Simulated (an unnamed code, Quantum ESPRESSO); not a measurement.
# blue phosphorene, 3×3 cell, one P replaced by O: simulated STM images, part 2 of 5

Wanted: constant-height and constant-current maps of blue phosphorene, 3×3 cell, one P replaced by O.

Quantum ESPRESSO 7.5; plane-wave DFT, LDA, GBRV ultrasoft pseudopotentials; geometry and cross-check by the unnamed code with PAW datasets.

So far. Step 2 (Geometry from the unnamed code): The relaxation lowers the energy by 59 meV an atom.

## 3. Self-consistent run

The faces differ, yet the run goes without a dipole correction: the window maps sit close to the surface, but its vacuum levels are no clean work functions.

Level of this step: plane-wave DFT, LDA, GBRV ultrasoft pseudopotentials (Quantum ESPRESSO 7.5).

File scf.in:

```
&control
  prefix = 'scf'
  outdir = './out'
  pseudo_dir = './pseudo'
  calculation = 'scf'
  tprnfor = .true.
/
&system
  ibrav = 0
  nat = 18
  ntyp = 2
  ecutwfc = 40
  ecutrho = 200
  occupations = 'smearing'
  smearing = 'gaussian'
  degauss = 0.01
  nspin = 2
  starting_magnetization(2) = 0.17
/
&electrons
  conv_thr = 1e-07
  mixing_beta = 0.4
  electron_maxstep = 120
  mixing_mode = 'local-TF'
/
ATOMIC_SPECIES
  P   30.9738  p_lda_v1.5.uspp.F.UPF
  O   15.9990  o_lda_v1.2.uspp.F.UPF
CELL_PARAMETERS angstrom
  9.83999999997756 0.00000000000000 0.00000000000000
  -4.91999999998878 8.52168997321944 0.00000000000000
  0.00000000000000 0.00000000000000 16.24000000000000
ATOMIC_POSITIONS crystal
  P   0.220445688849 0.112887644485 0.459545929820
  P   0.220445688849 0.440891377697 0.459545929820
  P   0.226653114512 0.779993223923 0.467083726453
  P   0.553340109411 0.106680218821 0.467083726453
  P   0.557033378769 0.445183356051 0.464268542629
  P   0.553340109411 0.779993223923 0.467083726453
  P   0.892441955636 0.112887644485 0.459545929820
  P   0.888149977282 0.445183356051 0.464268542629
  P   0.888149977282 0.776299954564 0.464268542629
  O   0.111111111111 0.222222222222 0.499259043511
  P   0.110606128453 0.547477268866 0.540017643276
  P   0.110606128453 0.896462192920 0.540017643276
  P   0.436871140414 0.222727204881 0.540017643276
  P   0.436871140414 0.547477268866 0.540017643276
  P   0.444444444444 0.888888888889 0.546140046852
  P   0.785856064467 0.222727204881 0.540017643276
  P   0.777777777778 0.555555555556 0.541800453280
  P   0.785856064467 0.896462192920 0.540017643276
K_POINTS automatic
  3 3 1 0 0 0
```

Started as:

```console
$ OMP_NUM_THREADS=1 mpirun -n 4 pw.x -nk 1 -in scf.in > scf.out
```

Log:

```text
Program PWSCF v.7.5 starts
[citation notice left out]

     Parallel version (MPI & OpenMP), running on       4 processor cores
     Number of MPI processes:                 4
     Threads/MPI process:                     1

     MPI processes distributed on     1 nodes
[...]
Current dimensions of program PWSCF are:
     Max number of different atomic species (ntypx) = 10
     Max number of k-points (npk) =  40000
     Max angular momentum in pseudopotentials (lmaxx) =  4
     Message from routine setup:
     using ibrav=0 with symmetry is DISCOURAGED, use correct ibrav instead

     R & G space division:  proc/nbgrp/npool/nimage =       4
     Subspace diagonalization in iterative solution of the eigenvalue problem:
     a serial algorithm will be used

     Parallelization info
     --------------------
     sticks:   dense  smooth     PW     G-vecs:    dense   smooth      PW
     Min        1187     952    256               109715    78537   10930
     Max        1189     957    257               109721    78538   10937
     Sum        4753    3817   1027               438871   314151   43737

     Using Slab Decomposition

     bravais-lattice index     =            0
     lattice parameter (alat)  =      18.5949  a.u.
     unit-cell volume          =    9189.7449 (a.u.)^3
     number of atoms/cell      =           18
     number of atomic types    =            2
     number of electrons       =        91.00
     number of Kohn-Sham states=           55
     kinetic-energy cutoff     =      40.0000  Ry
     charge density cutoff     =     200.0000  Ry
     scf convergence threshold =      1.0E-07
     mixing beta               =       0.4000
     number of iterations used =            8  local-TF  mixing
     Exchange-correlation= SLA  PZ   NOGX NOGC
                           (   1   1   0   0   0   0   0)

     celldm(1)=  18.594905  celldm(2)=   0.000000  celldm(3)=   0.000000
     celldm(4)=   0.000000  celldm(5)=   0.000000  celldm(6)=   0.000000

     crystal axes: (cart. coord. in units of alat)
               a(1) = (   1.000000   0.000000   0.000000 )
               a(2) = (  -0.500000   0.866025   0.000000 )
               a(3) = (   0.000000   0.000000   1.650407 )

     reciprocal axes: (cart. coord. in units 2 pi/alat)
               b(1) = (  1.000000  0.577350 -0.000000 )
               b(2) = (  0.000000  1.154701  0.000000 )
               b(3) = (  0.000000 -0.000000  0.605911 )

     PseudoPot. # 1 for P  read from file:
     ./pseudo/p_lda_v1.5.uspp.F.UPF
     Pseudo is Ultrasoft + core correction, Zval =  5.0
     Generated by new atomic code, or converted to UPF format
     Using radial grid of  903 points,  6 beta functions with:
                l(1) =   0
                l(2) =   0
                l(3) =   1
                l(4) =   1
                l(5) =   2
                l(6) =   2
     Q(r) pseudized with  8 coefficients,  rinner =    1.300   1.300   1.300
                                                       1.300   1.300

     PseudoPot. # 2 for O  read from file:
     ./pseudo/o_lda_v1.2.uspp.F.UPF
     Pseudo is Ultrasoft + core correction, Zval =  6.0
     Generated by new atomic code, or converted to UPF format
     Using radial grid of  737 points,  5 beta functions with:
                l(1) =   0
                l(2) =   0
                l(3) =   1
                l(4) =   1
                l(5) =   2
     Q(r) pseudized with  8 coefficients,  rinner =    0.900   0.900   0.900
                                                       0.900   0.900

     atomic species   valence    mass     pseudopotential
     P                 5.00    30.97380     P ( 1.00)
     O                 6.00    15.99900     O ( 1.00)

     Starting magnetic structure
     atomic species   magnetization
     P               0.000
     O               0.170

      6 Sym. Ops. (no inversion) found ( 4 have fractional translation)

   Cartesian axes

     site n.     atom                  positions (alat units)
         1        P      tau(   1) = (   0.1640019   0.0977636   0.7584376  )
         2        P      tau(   2) = (   0.0000000   0.3818231   0.7584376  )
         3        P      tau(   3) = (  -0.1633435   0.6754939   0.7708780  )
         4        P      tau(   4) = (   0.5000000   0.0923878   0.7708780  )
         5        P      tau(   5) = (   0.3344417   0.3855401   0.7662318  )
         6        P      tau(   6) = (   0.1633435   0.6754939   0.7708780  )
         7        P      tau(   7) = (   0.8359981   0.0977636   0.7584376  )
         8        P      tau(   8) = (   0.6655583   0.3855401   0.7662318  )
         9        P      tau(   9) = (   0.5000000   0.6722955   0.7662318  )
        10        O      tau(  10) = (   0.0000000   0.1924501   0.8239804  )
        11        P      tau(  11) = (  -0.1631325   0.4741292   0.8912486  )
        12        P      tau(  12) = (  -0.3376250   0.7763590   0.8912486  )
        13        P      tau(  13) = (   0.3255075   0.1928874   0.8912486  )
        14        P      tau(  14) = (   0.1631325   0.4741292   0.8912486  )
        15        P      tau(  15) = (  -0.0000000   0.7698004   0.9013531  )
        16        P      tau(  16) = (   0.6744925   0.1928874   0.8912486  )
        17        P      tau(  17) = (   0.5000000   0.4811252   0.8941910  )
        18        P      tau(  18) = (   0.3376250   0.7763590   0.8912486  )

     number of k points=     3  Gaussian smearing, width (Ry)=  0.0100
                       cart. coord. in units 2pi/alat
        k(    1) = (   0.0000000   0.0000000   0.0000000), wk =   0.1111111
        k(    2) = (   0.0000000   0.3849002   0.0000000), wk =   0.6666667
        k(    3) = (   0.3333333   0.5773503   0.0000000), wk =   0.2222222

     Dense  grid:   438871 G-vectors     FFT dimensions: (  90,  90, 144)

     Smooth grid:   314151 G-vectors     FFT dimensions: (  75,  75, 125)

     Generating pointlists ...
     new r_m :   0.0827 (alat units)  1.5371 (a.u.) for type    1
     new r_m :   0.0827 (alat units)  1.5371 (a.u.) for type    2

     Initial potential from superposition of free atoms

     starting charge      90.9975, renormalised to      91.0000

     negative rho (up, down):  3.090E-04 2.967E-04
     Starting wfcs are   72 randomized atomic wfcs

     Self-consistent Calculation

[...]
estimated scf accuracy    <       0.00000311 Ry

     total magnetization       =    -0.00 Bohr mag/cell
     absolute magnetization    =     0.00 Bohr mag/cell

     iteration # 13     ecut=    40.00 Ry     beta= 0.40
[...]
negative rho (up, down):  6.953E-04 6.953E-04

[...]
total energy              =    -296.50694596 Ry
     estimated scf accuracy    <       0.00000150 Ry

     total magnetization       =    -0.00 Bohr mag/cell
     absolute magnetization    =     0.00 Bohr mag/cell

     iteration # 14     ecut=    40.00 Ry     beta= 0.40
[...]
negative rho (up, down):  7.207E-04 7.207E-04

     Magnetic moment per site  (integrated on atomic sphere of radius R)
     atom   1 (R=0.083)  charge=  1.7710  magn= -0.0001
     atom   2 (R=0.083)  charge=  1.7710  magn= -0.0001
     atom   3 (R=0.083)  charge=  1.8000  magn= -0.0000
     atom   4 (R=0.083)  charge=  1.8000  magn= -0.0000
     atom   5 (R=0.083)  charge=  1.8154  magn= -0.0000
     atom   6 (R=0.083)  charge=  1.8000  magn= -0.0000
     atom   7 (R=0.083)  charge=  1.7710  magn= -0.0001
     atom   8 (R=0.083)  charge=  1.8154  magn= -0.0000
     atom   9 (R=0.083)  charge=  1.8154  magn= -0.0000
     atom  10 (R=0.083)  charge=  5.2959  magn=  0.0000
     atom  11 (R=0.083)  charge=  1.8072  magn=  0.0000
     atom  12 (R=0.083)  charge=  1.8072  magn=  0.0000
     atom  13 (R=0.083)  charge=  1.8072  magn=  0.0000
     atom  14 (R=0.083)  charge=  1.8072  magn=  0.0000
     atom  15 (R=0.083)  charge=  1.8159  magn=  0.0000
     atom  16 (R=0.083)  charge=  1.8072  magn=  0.0000
     atom  17 (R=0.083)  charge=  1.8130  magn=  0.0000
     atom  18 (R=0.083)  charge=  1.8072  magn=  0.0000

[...]
End of self-consistent calculation

 ------ SPIN UP ------------

          k = 0.0000 0.0000 0.0000 ( 39331 PWs)   bands (ev):

   -22.4063 -17.0868 -15.7527 -15.7527 -15.6733 -15.5002 -15.5002 -14.1295
   -13.0283 -13.0283 -12.8446 -11.2636 -10.8314 -10.8314 -10.3354 -10.3188
   -10.3188  -9.7360  -8.9256  -8.9256  -7.9586  -7.5152  -7.5152  -7.3937
    -7.2870  -7.2870  -6.6254  -6.6254  -5.7619  -5.2500  -5.1719  -5.1719
    -5.0816  -4.9346  -4.9346  -4.9172  -4.0363  -3.7908  -3.7908  -3.7532
    -3.6200  -3.6200  -3.6071  -3.4859  -3.4859  -3.0712  -1.4312  -1.4312
    -1.3695  -1.3695  -1.2767  -1.0681  -1.0681  -0.3069   0.1501

          k = 0.0000 0.3849 0.0000 ( 39272 PWs)   bands (ev):

   -22.4061 -16.9619 -16.3815 -16.0065 -15.6159 -14.9159 -14.6996 -14.3351
   -13.9521 -12.7753 -12.1225 -12.0730 -11.4798 -11.3198 -10.1749  -9.9695
    -9.6650  -9.4823  -8.6843  -8.4661  -7.7481  -7.4646  -7.4495  -7.1334
    -7.0781  -6.8777  -6.5977  -6.5387  -6.1369  -6.0450  -5.9401  -5.8181
    -5.6372  -5.1331  -4.8722  -4.7878  -4.3861  -4.3342  -4.0577  -4.0320
    -3.8730  -3.6040  -3.4891  -3.3394  -3.3263  -2.4375  -1.3336  -0.8764
    -0.6845  -0.6370  -0.5571  -0.5286  -0.3606  -0.2915   0.1507

          k = 0.3333 0.5774 0.0000 ( 39273 PWs)   bands (ev):

   -22.4060 -16.7354 -16.7329 -16.1091 -15.1923 -15.1689 -14.4519 -14.2583
   -14.0219 -12.8752 -12.3956 -12.3457 -11.2710 -11.1108 -10.6615  -9.6997
    -9.5699  -9.3797  -8.6197  -8.1726  -7.4737  -7.3683  -7.1567  -6.9859
    -6.9414  -6.7912  -6.7736  -6.5003  -6.4726  -6.3914  -5.9933  -5.9106
    -5.9104  -5.3413  -4.9458  -4.9379  -4.7799  -4.5760  -4.5191  -3.8916
    -3.6827  -3.5914  -3.4433  -3.3998  -3.3894  -1.6920  -1.3939  -0.5791
    -0.1848  -0.0924   0.0200   0.0476   0.0866   0.0905   0.0960

 ------ SPIN DOWN ----------

          k = 0.0000 0.0000 0.0000 ( 39331 PWs)   bands (ev):

   -22.4062 -17.0868 -15.7528 -15.7528 -15.6733 -15.5003 -15.5003 -14.1296
   -13.0285 -13.0285 -12.8446 -11.2637 -10.8315 -10.8315 -10.3355 -10.3189
   -10.3189  -9.7361  -8.9257  -8.9257  -7.9586  -7.5153  -7.5153  -7.3937
    -7.2871  -7.2871  -6.6255  -6.6255  -5.7619  -5.2501  -5.1720  -5.1720
    -5.0817  -4.9347  -4.9347  -4.9173  -4.0364  -3.7909  -3.7909  -3.7533
    -3.6201  -3.6201  -3.6071  -3.4859  -3.4859  -3.0716  -1.4313  -1.4313
    -1.3696  -1.3696  -1.2768  -1.0682  -1.0682  -0.3069   0.1499

          k = 0.0000 0.3849 0.0000 ( 39272 PWs)   bands (ev):

   -22.4061 -16.9620 -16.3815 -16.0067 -15.6160 -14.9160 -14.6997 -14.3352
   -13.9522 -12.7755 -12.1226 -12.0732 -11.4799 -11.3199 -10.1750  -9.9695
    -9.6650  -9.4824  -8.6844  -8.4662  -7.7481  -7.4646  -7.4496  -7.1335
    -7.0781  -6.8778  -6.5978  -6.5388  -6.1370  -6.0450  -5.9402  -5.8182
    -5.6373  -5.1332  -4.8723  -4.7878  -4.3862  -4.3342  -4.0578  -4.0320
    -3.8730  -3.6040  -3.4891  -3.3394  -3.3264  -2.4379  -1.3338  -0.8765
    -0.6846  -0.6371  -0.5573  -0.5287  -0.3607  -0.2917   0.1506

          k = 0.3333 0.5774 0.0000 ( 39273 PWs)   bands (ev):

   -22.4060 -16.7355 -16.7330 -16.1092 -15.1925 -15.1689 -14.4520 -14.2585
   -14.0220 -12.8753 -12.3957 -12.3458 -11.2710 -11.1109 -10.6616  -9.6998
    -9.5699  -9.3797  -8.6198  -8.1727  -7.4737  -7.3683  -7.1568  -6.9860
    -6.9415  -6.7913  -6.7737  -6.5004  -6.4726  -6.3915  -5.9933  -5.9106
    -5.9105  -5.3413  -4.9458  -4.9380  -4.7800  -4.5761  -4.5192  -3.8916
    -3.6828  -3.5915  -3.4433  -3.3999  -3.3894  -1.6925  -1.3941  -0.5792
    -0.1849  -0.0896   0.0196   0.0865   0.0894   0.0959   0.1281

     the Fermi energy is    -2.4174 ev

!    total energy              =    -296.50694614 Ry
     estimated scf accuracy    <       0.00000006 Ry
     smearing contrib. (-TS)   =      -0.00367890 Ry
     internal energy E=F+TS    =    -296.50326724 Ry

     The total energy is F=E-TS. E is the sum of the following terms:
     one-electron contribution =   -1169.03818068 Ry
     hartree contribution      =     598.59869655 Ry
     xc contribution           =    -106.69377688 Ry
     ewald contribution        =     380.62999377 Ry

     total magnetization       =    -0.00 Bohr mag/cell
     absolute magnetization    =     0.00 Bohr mag/cell

     convergence has been achieved in  14 iterations

     negative rho (up, down):  7.207E-04 7.207E-04

     Forces acting on atoms (cartesian axes, Ry/au):

     atom    1 type  1   force =    -0.00491772    0.00283925    0.01095989
     atom    2 type  1   force =    -0.00000000   -0.00567850    0.01095989
     atom    3 type  1   force =     0.00087243    0.00050370    0.00877416
     atom    4 type  1   force =     0.00000000   -0.00100739    0.00877416
     atom    5 type  1   force =    -0.00014056   -0.00008115    0.00975682
     atom    6 type  1   force =    -0.00087243    0.00050370    0.00877416
     atom    7 type  1   force =     0.00491772    0.00283925    0.01095989
     atom    8 type  1   force =     0.00014056   -0.00008115    0.00975682
     atom    9 type  1   force =    -0.00000000    0.00016230    0.00975682
     atom   10 type  2   force =     0.00000000   -0.00000000   -0.00916889
     atom   11 type  1   force =    -0.00053484    0.00002633   -0.00972755
     atom   12 type  1   force =    -0.00024462   -0.00047635   -0.00972755
     atom   13 type  1   force =     0.00029022    0.00045002   -0.00972755
     atom   14 type  1   force =     0.00053484    0.00002633   -0.00972755
     atom   15 type  1   force =     0.00000000    0.00000000   -0.01078175
     atom   16 type  1   force =    -0.00029022    0.00045002   -0.00972755
     atom   17 type  1   force =     0.00000000    0.00000000   -0.01015668
     atom   18 type  1   force =     0.00024462   -0.00047635   -0.00972755

     Total force =     0.043008     Total SCF correction =     0.000322

[...]
=------------------------------------------------------------------------------=
   JOB DONE.
=------------------------------------------------------------------------------=
```

Read from the output:

```
free energy             : -4034.1825 eV
energy at zero smearing : -4034.1575 eV
Fermi energy            : -2.417 eV
```

Routines nest. By routine:

```tsv
routine	calls
PWSCF	1
electrons	1
c_bands	15
cegterg	90
h_psi	498
fftw	31754
vloc_psi	498
sum_band	15
calbec	612
h_psi:calbec	498
add_vuspsi	498
s_psi	498
newd	15
mix_rho	15
```

## 4. Electrostatic potential

The electrostatic potential (plot_num = 11) is written and averaged over planes.

File pot.in:

```
&inputpp
  prefix = 'scf'
  outdir = './out'
  filplot = 'pot.dat'
  plot_num = 11
/
```

Started as:

```console
$ OMP_NUM_THREADS=1 mpirun -n 4 pp.x -in pot.in > pot.out
```

Log:

```text
[banner, memory and clock lines left out]
Program POST-PROC v.7.5 starts

          URL

     ./out/scf.save/

     IMPORTANT: XC functional enforced from input :
     Exchange-correlation= PZ
                           (   1   1   0   0   0   0   0)
     Any further DFT definition will be discarded
     Please, verify this is what you really want

     negative rho (up, down):  7.207E-04 7.207E-04

     Calling punch_plot, plot_num =  11
     Writing data to file  pot.dat
     Message from routine chdens:
     namelist plot not found or invalid, exiting
```

Numbers from this step:

| Quantity | Value |
| --- | --- |
| slope of the potential above | 9.01e-4 eV/Å |
| upper vacuum line continued to the top atoms, over the Fermi level | 5.444 eV |
| slope of the potential below | 7.62e-4 eV/Å |
| lower vacuum line continued to the bottom atoms, over the Fermi level | 5.456 eV |

Electrostatic potential energy of an electron; zero at the Fermi level. The potential energy, planar mean by z:

```tsv
z (Å)	potential energy, planar mean (eV)
0	5.45
1	5.45
2	5.45
3	5.45
4	5.45
5	5.42
6	4.81
7	-4.50
8	-10.5
9	-9.93
10	4.06
11	5.37
12	5.44
13	5.45
14	5.45
15	5.45
16	5.45
```

The vacuum is flat to 0.9 meV/Å, so its level is well defined. Inside the slab the curve depends on the local part of the pseudopotentials; only the vacuum level has a meaning of its own.

(Continued in part 3 of 5.)

[Logs are printed without paths, hosts, clocks, repeated set-up lines and the standing remarks that a program may print on its own settings, such as how far it seeks lower states.]

[Hosts, paths, dates, database ids (printed as entryN), source tags and the programs' standing remarks are cut or masked in the printed files.]

[Maps of the electrostatic potential energy from the unnamed code leave out the sawtooth potential of an applied field or a dipole correction, so their vacuum need not be flat; planar profiles and work functions include it.]
